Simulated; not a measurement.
# Quasiparticle gap of ZrSe2 (1T monolayer)

How far does one-shot GW move the PBE gap of ZrSe2 (1T monolayer)?

Method: PBE, then G0W0 on it, plane waves, PAW.

Report form: the programs' logs are mostly left out.

## 1. Starting point

The cell holds 3 atoms: 1 Zr and 2 Se. Cell: a = 3.764 Å, b = 3.764 Å, c = 29.600 Å, α = 90.0°, β = 90.0°, γ = 120.0°. Vacuum lies along c.

Structure file:

```cif
data_structure
_symmetry_space_group_name_H-M 'P 1'
_symmetry_Int_Tables_number 1
_cell_length_a 3.7637
_cell_length_b 3.7637
_cell_length_c 29.6000
_cell_angle_alpha 90.000
_cell_angle_beta 90.000
_cell_angle_gamma 120.000
_cell_volume 363.11
loop_
_atom_site_label
_atom_site_type_symbol
_atom_site_fract_x
_atom_site_fract_y
_atom_site_fract_z
_atom_site_occupancy
Zr1 Zr 0.00000 0.00000 0.50000 1
Se2 Se 0.33333 0.66667 0.55365 1
Se3 Se 0.66667 0.33333 0.44635 1
```

The structure was relaxed with PBE-D3(BJ). The runs that relaxed it are not among those shown. The Coulomb interaction is cut off across the vacuum.

## 2. The PBE band structure

Levels along a band path, at the cheap level, show where the edges lie and whether the meshes to come will hold them.

This step: DFT, PBE, plane waves, PAW; PAW set soft_1.

Contents of input.yaml:

```yaml
crystal:
  lattice:
    - [3.7636577086, 0.0, 0.0]
    - [-1.8818288543, 3.2594231868, 0.0]
    - [0.0, 0.0, 29.6]
  atoms:
    - { symbol: Zr, position: [0.0, 0.0, 0.5] }
    - { symbol: Se, position: [0.3333333333, 0.6666666667, 0.5536515702] }
    - { symbol: Se, position: [0.6666666667, 0.3333333333, 0.4463484298] }
  periodic: [true, true, false]
kpoints:
  mp_grid: { grid: [6, 6, 1] }
  band_path:
    path:
      - [0, 0, 0]
      - [0.5, 0, 0]
      - [0.3333333333333, 0.3333333333333, 0]
      - [0, 0, 0]
    npoints: 10
hamiltonian:
  xc: pbe
  pseudopotentials: { kind: paw, paw: { folder: soft_1 } }
scf:
  occupations: { method: fermi_dirac, width: 0.02 }
  n_extra_bands: 5
output:
  eigenvalues: true
  write_density: true
  write_potential: true
  elf: true
  volumetric_format: npy
```

Command:

```sh
$ dft run input.yaml --threads 8 --pin off --max-ram 17510MiB --backend cpu --events-out ev --progress --plain --runs-dir out
```

Run time: 1.8 s. Hardware: 8 threads of Arm Neoverse V1, shared host; peak memory 0.72 GiB; 12 s of CPU time.

This step gave:

```yaml
filled_bands: 22
gap: 0.4000 eV
valence_top_at: Γ
conduction_bottom_at: M
least_direct_gap: 1.091 eV
cell_height: 29.60 Å
thickness_between_outer_atoms: 3.176 Å
ionisation_potential_top_face: 5.538 eV
electron_affinity_top_face: 5.138 eV
```

The gap is indirect, with the least direct gap 0.69 eV higher.

The electronic bands at the labelled points (eV, zero at the top of the highest nominally filled band):

```tsv
point	band 19	band 20	band 21	band 22	band 23	band 24	band 25	band 26
Γ	-2.52	-1.22	0.00	0.00	1.09	1.09	1.64	4.49
halfway	-2.57	-2.35	-0.97	-0.86	0.80	2.21	2.43	3.68
M	-2.63	-2.48	-1.56	-1.06	0.40	2.62	3.00	4.76
halfway	-2.55	-2.42	-2.11	-1.63	1.20	2.58	2.72	4.15
K	-3.48	-2.18	-2.18	-2.04	1.87	2.41	2.41	4.41
halfway	-2.88	-2.12	-1.77	-0.87	1.37	1.76	2.76	3.74
Γ	-2.52	-1.22	0.00	0.00	1.09	1.09	1.64	4.49
```

Valence density in the ca plane at fractional y = 0.000, with atoms of Zr within 0.2 Å of it. It is the smooth field of the valence electrons, not physical close to the nuclei.

Ten steps, logarithmic in the rise over the least value, from '0' (0.0 e/Å³) to '9' (4.1 e/Å³), each cell a mean:
```
00000000000000000012248999742210000000000000
00000000000000000122346888643211000000000000
00000000000000001123444555443321000000000000
00000000000000001234444333444432100000000000
00000000000000001244544333445442100000000000
00000000000000001234444333444432100000000000
00000000000000001234444444444432100000000000
00000000000000000123345676543321000000000000
00000000000000000112247999742211000000000000
00000000000000000011248999842110000000000000
```
Columns run along c (16.0 Å, from fractional 0.20 to 0.74 of the cell), rows up along a (3.8 Å). Atoms in or near the plane, at fractional coordinates: Zr at (0.50, 0.00).

ELF in the ca plane at fractional y = 0.000, with atoms of Zr within 0.2 Å of it. It is the smooth field of the valence electrons, not physical close to the nuclei.

Ten even steps from '0' (0.00) to '9' (0.76), each cell a mean:
```
00000000000000000001028969811100000000000000
00000000000000000123325998523321000000000000
00000000000000012467752333257764210000000000
00000000000000125799985212689987520000000000
00000000000000136899997424799998631000000000
00000000000000135899997323799998531000000000
00000000000000013688874212479876310000000000
00000000000000001245533676335542100000000000
00000000000000000012117999711210000000000000
00000000000000000000029737920000000000000000
```
Columns run along c (16.0 Å, from fractional 0.20 to 0.74 of the cell), rows up along a (3.8 Å). Atoms in or near the plane, at fractional coordinates: Zr at (0.50, 0.00).

## 3. The quasiparticle correction

G0W0 replaces the xc potential by the self-energy, built once from these orbitals. Only a window of levels is corrected, while the sums run over the empty bands that the input names. This step takes PAW set soft_1 files.

This step: G0W0 on PBE, plane waves, PAW; PAW set soft_1.

input.yaml, the sections that differ from step 2:

```yaml
kpoints:
  mp_grid: { grid: [6, 6, 1] }
scf:
  occupations: { method: fixed }
  convergence: { dr2_threshold: 1.0e-10 }
gw:
  n_empty_bands: 535
  ecut_chi: 75.0
  qp_bands: [v2, c2]
  qp_kpoints: band_edges
  screening: { model: contour_deformation }
# crystal, hamiltonian: as in step 2
# output: removed
```

Wall time 2.3 min (8 threads); peak memory 5.5 GiB.

This step gave:

* bands summed: 557
* plane waves in the screening matrix: 551
* q-points in the mesh: 36
* G0W0 gap on the mesh: 1.203 eV
* k of the valence top: 0, 0, 0
* k of the conduction bottom: 0, -0.5, 0
* starting gap on the mesh: 0.4000 eV
* Z at the valence top: 0.6909
* Z at the conduction bottom: 0.6844
* least direct G0W0 gap on the computed points: 2.008 eV

The gap on the mesh goes from 0.40 eV to 1.20 eV, a correction of +0.80 eV. Between the two edge states, bare exchange in place of the xc potential would open the gap by 6.25 eV, and correlation takes back 5.45 eV.

Limits: finite bands, cutoff and mesh; coarse mesh for a sheet; no spin-orbit coupling. v1 is the top filled band, c1 the lowest empty one. The levels before and after the correction (eV, zero at the valence-band top of each column):

```tsv
	conduction bottom	valence top
Kohn-Sham	0.40	0.00
G0W0	1.20	0.00
```

```tsv
	level	occupation	energy (eV)
Kohn-Sham	Γ v2-v1	2	0.000
Kohn-Sham	Γ c1-c2	0	1.091
Kohn-Sham	(0 -0.5 0) v2	2	-1.556
Kohn-Sham	(0 -0.5 0) v1	2	-1.060
Kohn-Sham	(0 -0.5 0) c1	0	0.400
Kohn-Sham	(0 -0.5 0) c2	0	2.622
G0W0	Γ v2-v1	2	0.000
G0W0	Γ c1-c2	0	2.008
G0W0	(0 -0.5 0) v2	2	-1.676
G0W0	(0 -0.5 0) v1	2	-1.150
G0W0	(0 -0.5 0) c1	0	1.203
G0W0	(0 -0.5 0) c2	0	3.617
```

The parts of the quasiparticle energy at the two band edges (eV; QP = start + Σx + Σc − Vxc):

```tsv
run	edge	start	Σx	Σc	Vxc	Z	QP
G0W0	valence top	-5.54	-17.44	1.41	-15.68	0.69	-5.88
G0W0	conduction bottom	-5.14	-10.14	-4.04	-14.64	0.68	-4.68
```

## 4. What spin-orbit coupling does to the gap

The many-body steps leave out spin-orbit coupling, so its effect is taken from a two-component run, with twice the bands.

This step: DFT, PBE with spin-orbit coupling, plane waves, PAW; PAW set soft_1.

Contents of input.yaml:

```yaml
crystal:
  lattice:
    - [3.7636577086, 0.0, 0.0]
    - [-1.8818288543, 3.2594231868, 0.0]
    - [0.0, 0.0, 29.6]
  atoms:
    - { symbol: Zr, position: [0.0, 0.0, 0.5] }
    - { symbol: Se, position: [0.3333333333, 0.6666666667, 0.5536515702] }
    - { symbol: Se, position: [0.6666666667, 0.3333333333, 0.4463484298] }
  periodic: [true, true, false]
kpoints:
  mp_grid: { grid: [6, 6, 1] }
  band_path:
    path: [[0.0, 0.0, 0.0], [0.5, 0.0, 0.0], [0.3333333333, 0.3333333333, 0.0]]
    npoints: 1
hamiltonian:
  xc: pbe
  pseudopotentials: { kind: paw_fr, paw: { folder: soft_1 } }
scf:
  occupations: { method: fermi_dirac, width: 0.02 }
  n_extra_bands: 10
magnetization:
  noncollinear: true
  spin_orbit: true
output:
  eigenvalues: true
  write_density: true
  write_potential: true
  elf: true
  volumetric_format: npy
```

It took 7.9 s on 8 threads; peak memory 1.8 GiB.

Numbers from this step:

* gap: 0.2447 eV
* valence top at: Γ
* conduction bottom at: M
* least direct gap: 0.9299 eV
* cell height: 29.60 Å
* thickness between outer atoms: 3.176 Å
* ionisation potential (top face): 5.378 eV
* electron affinity (top face): 5.134 eV

The gap stands −0.16 eV against PBE.

With spin-orbit coupling the PBE gap goes from 0.400 eV to 0.245 eV, a change of −0.155 eV, read at the same corners and edge points and on the mesh. Added to the G0W0 gap, 1.203 eV, it gives 1.047 eV.

## 5. Results

| Item | Value |
| --- | --- |
| PBE gap | 0.40 eV, indirect |
| G0W0 gap on the mesh | 1.20 eV, from k = Γ to k = (0.000, -0.500, 0.000) |
| with the spin-orbit change | 1.05 eV |
| GW settings | 6×6×1 mesh, 535 empty bands, screening to 75 eV, PAW set soft_1 files |
| known limits | not at the basis limit; coarse mesh for a sheet |

G0W0 changes the gap by +0.80 eV, from 0.40 eV to 1.20 eV on the mesh: the valence edge shifts by −0.34 eV and the conduction edge by +0.46 eV on the run's own scale; in a sheet such absolute shifts are far from their band limit. Z is 0.69 and 0.68 at the edges. The GW step took 2.3 min, about 78 times the 1.8 s of the PBE step. The run is at finite bands, cutoff and mesh; with a second rung (238 bands and 41 eV gave 1.11 eV, 557 bands and 75 eV 1.20 eV), a line in one over the bands estimates the limit at 1.27 eV on this mesh. The mesh in the plane is coarse for a sheet; gap and any exciton binding can still move on denser ones.

[Paths, hosts, dates, memory and timing lines, banners, echoed tables and standing remarks are left out of the program output.]

[Logs are printed without paths, hosts, clocks, repeated set-up lines and the standing remarks that a program may print on its own settings, such as how far it seeks lower states.]

[Runs of the session that timed out or met a known fault of the program may be left out.]

[Cells called generated may have been cut or substituted from an entry of the Crystallography Open Database or the Materials Project.]

[Hosts, paths, dates, database ids (printed as entryN), source tags and the programs' standing remarks are cut or masked in the printed files.]
